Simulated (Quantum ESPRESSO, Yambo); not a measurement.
# A GW chain in Yambo: WS2 (2H monolayer), part 2 of 3

Wanted: ground state, empty states, screening and self-energy for WS2 (2H monolayer).

Quantum ESPRESSO 7.5 and Yambo 5.3.0; PBE and many-body steps on it, plane waves. Known limits of the many-body steps: not at the basis limit; no spin-orbit coupling.

So far. Step 2 (Ground state): The gap is direct, at (0.333, 0.333, 0.000). Step 3 (Bands along the symmetry lines): The gap is 1.811 eV, as in the run before at this level.

## 4. Empty states on the mesh, 6×6×1 mesh, 79 bands

Level of this step: DFT, PBE, plane waves, norm-conserving pseudopotentials (Quantum ESPRESSO).

The sums over transitions need many empty states on a uniform mesh; this step solves for them.

The input, pw.in:

```
&control
  calculation = 'nscf'
  prefix = 'x'
  outdir = 'o'
  pseudo_dir = 'pseudo'
/
&system
  ibrav = 0
  nat = 3
  ntyp = 2
  ecutwfc = 62.0
  nbnd = 79
  force_symmorphic = .true.
/
&electrons
  conv_thr = 1e-9
  electron_maxstep = 80
  diago_full_acc = .true.
  diago_thr_init = 5e-6
/
ATOMIC_SPECIES
  W 183.84 W.upf
  S 32.06 S.upf
CELL_PARAMETERS angstrom
  3.1869316859 0.0000000000 0.0000000000
  -1.5934658430 2.7599638001 0.0000000000
  0.0000000000 0.0000000000 16.0000000000
ATOMIC_POSITIONS crystal
  W 0.3333333333 0.6666666667 0.5000000000
  S 0.6666666667 0.3333333333 0.5982131477
  S 0.6666666667 0.3333333333 0.4017868523
K_POINTS automatic
  6 6 1 0 0 0
```

Started as:

```sh
$ OMP_NUM_THREADS=1 mpirun -n 8 pw.x -nk 4 -in pw.in > pw.out
```

The log of the run:

```text
[banner, memory and clock lines left out]
Program PWSCF v.7.5 starts

     Atomic positions and unit cell read from directory:
     o/x.save/

     Message from routine setup:
     using ibrav=0 with symmetry is DISCOURAGED, use correct ibrav instead

     bravais-lattice index     =            0
     lattice parameter (alat)  =       6.0224  a.u.
     unit-cell volume          =     949.7137 (a.u.)^3
     number of atoms/cell      =            3
     number of atomic types    =            2
     number of electrons       =        26.00
     number of Kohn-Sham states=           79
     kinetic-energy cutoff     =      62.0000  Ry
     charge density cutoff     =     248.0000  Ry
     Exchange-correlation= PBE
                           (   1   4   3   4   0   0   0)

     celldm(1)=   6.022428  celldm(2)=   0.000000  celldm(3)=   0.000000
     celldm(4)=   0.000000  celldm(5)=   0.000000  celldm(6)=   0.000000

     crystal axes: (cart. coord. in units of alat)
               a(1) = (   1.000000   0.000000   0.000000 )
               a(2) = (  -0.500000   0.866025   0.000000 )
               a(3) = (   0.000000   0.000000   5.020503 )

     reciprocal axes: (cart. coord. in units 2 pi/alat)
               b(1) = (  1.000000  0.577350 -0.000000 )
               b(2) = (  0.000000  1.154701  0.000000 )
               b(3) = (  0.000000 -0.000000  0.199183 )
     Pseudo is Norm-conserving + core correction, Zval = 14.0
     Generated using ONCVPSP code by D. R. Hamann
     Using radial grid of 1396 points,  8 beta functions with:
     Pseudo is Norm-conserving + core correction, Zval =  6.0
     Generated using ONCVPSP code by D. R. Hamann
     Using radial grid of 1146 points,  6 beta functions with:
     W                14.00   183.84000     W ( 1.00)
     S                 6.00    32.06000     S ( 1.00)

     12 Sym. Ops. (no inversion) found

   Cartesian axes

     site n.     atom                  positions (alat units)
         1        W      tau(   1) = (  -0.0000000   0.5773503   2.5102515  )
         2        S      tau(   2) = (   0.5000000   0.2886751   3.0033309  )
         3        S      tau(   3) = (   0.5000000   0.2886751   2.0171721  )

     number of k points=     7
                       cart. coord. in units 2pi/alat
        k(    1) = (   0.0000000   0.0000000   0.0000000), wk =   0.0555556
        k(    2) = (   0.0000000   0.1924501   0.0000000), wk =   0.3333333
        k(    3) = (   0.0000000   0.3849002   0.0000000), wk =   0.3333333
        k(    4) = (   0.0000000  -0.5773503   0.0000000), wk =   0.1666667
        k(    5) = (   0.1666667   0.2886751   0.0000000), wk =   0.3333333
        k(    6) = (   0.1666667   0.4811252   0.0000000), wk =   0.6666667
        k(    7) = (   0.3333333   0.5773503   0.0000000), wk =   0.1111111

     Dense  grid:    62407 G-vectors     FFT dimensions: (  32,  32, 160)

     The potential is recalculated from file :
     o/x.save/charge-density

     Starting wfcs are   18 randomized atomic wfcs +   61 random wfcs

     Band Structure Calculation

     End of band structure calculation

          k = 0.0000 0.0000 0.0000 (  7833 PWs)   bands (ev):

   -73.4103 -37.6400 -37.4886 -37.4886 -14.0833 -12.4618  -5.6711  -2.1899
    -2.1899  -1.4559  -0.9676  -0.9676   0.6068   3.5180   3.5180   3.6644
     3.6644   5.5754   6.1880   6.2014   7.5642   9.2387   9.3798  10.9645
[...]
30.7891  30.7891  31.4966  31.4966  31.7811  32.3386  32.7466

          k = 0.0000 0.1925 0.0000 (  7875 PWs)   bands (ev):

[...]
31.8667  32.2454  32.4779  32.7637  32.9754  33.1333  33.1901

          k = 0.0000 0.3849 0.0000 (  7849 PWs)   bands (ev):

[...]
26.1369  26.8727  26.9562  27.3946  27.6444  28.2501  28.9000  29.1070
    29.1360  29.5863  30.2448  30.9120  31.0944  31.1392  32.2435  32.4466
    32.4602  33.7400  33.8348  34.3653  34.4178  34.4609  34.8929

          k = 0.0000-0.5774 0.0000 (  7782 PWs)   bands (ev):

     [... further k-points ...]

     highest occupied, lowest unoccupied level (ev):     0.6479    2.4592

     XML data file, pseudopotentials, collected wavefunctions
```

Elapsed: 6.5 s, on 8 MPI ranks of Arm Neoverse V1, shared host; peak memory 0.61 GiB; 51 s of CPU time.

Numbers from this step:

```
gap                                                           : 1.811 eV
k of the valence top                                          : 0.3333, 0.3333, 0
k of the conduction bottom                                    : 0.3333, 0.3333, 0
least direct gap                                              : 1.811 eV
k points computed                                             : 7
lowest point of the top converged band, above the valence top : 32.10 eV
```

On this mesh the gap is 1.811 eV.

## 5. Conversion and set-up

This step: Yambo 5.3.0; conversion and set-up on PBE, plane waves, norm-conserving pseudopotentials.

The states are converted to the many-body program's format and the q mesh is built.

Started as:

```sh
$ (cd o/x.save; p2y > p2y.log; mv SAVE ../..); yambo > setup.log
```

The log of the run:

```text
 Yambo, version 5.3.0

 [02] CORE Variables Setup
 =========================

  [02.01] Unit cells
  ==================

  Cell kind             :  HCP
  Atoms in the cell     :  W  S
  number of W  atoms    :  1
  number of S  atoms    :  2

  List of atomic masses
  Mass of W     :  183.8400
  Mass of S     :  32.06000

  List of atomic coordinates    : [cc]
  W1       : -0.36411E-09   3.4771       15.118      order 1
  S1       :   3.01121   1.73853  18.08734  order 2
  S2       :   3.01121   1.73853  12.14827  order 3

  Alat factors          :   6.02243   5.21558  30.23562 [a.u.]
  Direct lattice volume :  949.7137 [a.u.]
  Direct lattice vectors:  A[ 1 ]  A[ 2 ]  A[ 3 ]
   A[ 1 ]:  1.000000  0.000000  0.000000  [iru]
   6.022428  0.000000  0.000000  [cc]
   A[ 2 ]: -0.500000  1.000000  0.000000  [iru]
  -3.011214  5.215576  0.000000  [cc]
   A[ 3 ]:  0.000000  0.000000  1.000000  [iru]
    0.00000   0.00000  30.23562  [cc]

  Recip. lattice volume :  0.261184 [a.u.]
  Recip. lattice vectors:  B[ 1 ]  B[ 2 ]  B[ 3 ]
   B[ 1 ]:  1.000000  0.500000  0.000000  [iku]
   1.043298  0.602348 -0.000000  [cc]
   B[ 2 ]:  0.000000  1.000000  0.000000  [iku]
   0.000000  1.204696  0.000000  [cc]
   B[ 3 ]:  0.000000  0.000000  1.000000  [iku]
   0.000000 -0.000000  0.207807  [cc]

  [02.02] Symmetries
  ==================

  Inversion symmetry    : yes
  Spatial inversion     : no
  Inversion index       :  13
  K-space Time-reversal : yes
  Magnetic symmetries   : no
  Time-reversal derived K-space symmetries:  13  24
  Group table correct   : yes
  Symmetries units      :  [cc]

   [S  1]:   1.0000       0.0000       0.0000      0.34444E-16   1.0000       0.0000       0.0000       0.0000       1.0000
   [S  2]:  -1.0000       0.0000       0.0000     -0.36232E-10   1.0000       0.0000       0.0000       0.0000      -1.0000
   [S  3]: -0.500000  0.866025  0.000000 -0.866025 -0.500000  0.000000  0.000000  0.000000  1.000000
[...]
[S  9]: -0.500000 -0.866025  0.000000  0.866025 -0.500000  0.000000  0.000000  0.000000 -1.000000
   [S 10]: -0.500000  0.866025  0.000000 -0.866025 -0.500000  0.000000  0.000000  0.000000 -1.000000
     [... 12 further rows ...]
   [S*23]: -0.500000 -0.866025 -0.000000 -0.866025  0.500000 -0.000000 -0.000000 -0.000000 -1.000000
   [S*24]: -0.500000  0.866025 -0.000000  0.866025  0.500000 -0.000000 -0.000000 -0.000000 -1.000000

  [02.03] Reciprocal space
  ========================

  nG shells         :  3087
  nG charge         :   62407
  nG WFs            :   9967
  nC WFs            :   7875
  G-vecs. in first 80 shells:  [ Number ]
    1   3   5   7   9  11  17  29  31
    43   55   57   69   81   83   95   97  109
   121  123  129  141  153  165  177  189  191
[...]
767   779   791   803   815   839   851   863
  ...
  Shell energy in first 80 shells:  [ mHa ]
[...]
K/Q-points units:
  rlu = crystal or reduced units; cc = cartesian coordinates; iku = interal k-units

  K [1]          [rlu]:  0.000000  0.000000  0.000000
         WF components:   7833
  K [2]          [rlu]:  0.000000  0.166667  0.000000
         WF components:   7875
  K [3]          [rlu]:  0.000000  0.333333  0.000000
         WF components:   7849
  K [4]          [rlu]:  0.000000 -0.500000  0.000000
         WF components:   7782
  K [5]          [rlu]:  0.166667  0.166667  0.000000
         WF components:   7857
  K [6]          [rlu]:  0.166667  0.333333  0.000000
         WF components:   7798
  K [7]          [rlu]:  0.333333  0.333333  0.000000
         WF components:   7764

  [02.05] Energies & Occupations
  ==============================

  [X] === General ===
  [X] Electronic Temperature                        :  0.000000  0.000000 [eV K]
  [X] Bosonic    Temperature                        :  0.000000  0.000000 [eV K]
  [X] Finite Temperature mode                       : no
  [X] El. density                                   :  0.18475E+24 [cm-3]
  [X] Fermi Level                                   :  0.647894 [eV]

  [X] === Gaps and Widths ===
  [X] Conduction Band Min                           :  1.811259 [eV]
  [X] Valence Band Max                              :  0.000000 [eV]
  [X] Filled Bands                                  :  13
  [X] Empty Bands                                   :   14   79
  [X] Direct Gap                                    :  1.811259 [eV]
  [X] Direct Gap localized at k                     :   7
  [X] Indirect Gap                                  :  1.811259 [eV]
  [X] Indirect Gap between kpts                     :   7   7
  [X] Last valence band width                       :  1.187907 [eV]
  [X] 1st conduction band width                     :  1.058884 [eV]

  E @ K [1]:  [eV]
  -74.05814 -38.28787 -38.13647 -38.13647 -14.73115 -13.10969  -6.31897  -2.83783
[...]
occ @ K [1]
[...]
E @ K [2]:  [eV]
[...]
occ @ K [2]
[...]
E @ K [3]:  [eV]
[...]
occ @ K [3]
[...]
E @ K [4]:  [eV]
[...]
occ @ K [4]
[...]
E @ K [5]:  [eV]
[...]
occ @ K [5]
[...]
E @ K [6]:  [eV]
[...]
occ @ K [6]
[...]
E @ K [7]:  [eV]
[...]
occ @ K [7]
[...]
0.000000  0.000000  0.000000  0.000000  0.000000  0.000000  0.000000  0.000000
   0.000000  0.000000  0.000000  0.000000  0.000000  0.000000  0.000000  0.000000

 [03] Transferred momenta grid and indexing
 ==========================================

 IBZ Q-points                                      :   7
 BZ  Q-points                                      :   36

 K/Q-points units:
 rlu = crystal or reduced units; cc = cartesian coordinates; iku = interal k-units

 Q [1]          [rlu]:  0.000000  0.000000  0.000000
 Q [2]          [rlu]:  0.66288E-17  0.16667       0.0000
 Q [3]          [rlu]:  0.13258E-16  0.33333       0.0000
 Q [4]          [rlu]: -0.19887E-16 -0.50000       0.0000
 Q [5]          [rlu]:  0.166667  0.166667  0.000000
 Q [6]          [rlu]:  0.166667  0.333333  0.000000
 Q [7]          [rlu]:  0.333333  0.333333  0.000000

  [03.01] X indexes
  =================

   [03.01.01] Sigma indexes
   ========================

 [06] Game Over & Game summary
```

(Part 2 of 3 ends here.)

[Paths, hosts, dates, memory and timing lines, banners, echoed tables and standing remarks are left out of the program output.]

[Logs are printed without paths, hosts, clocks, repeated set-up lines and the standing remarks that a program may print on its own settings, such as how far it seeks lower states.]

[Runs of the session that timed out or met a known fault of the program may be left out.]

[Hosts, paths, dates, database ids (printed as entryN), source tags and the programs' standing remarks are cut or masked in the printed files.]
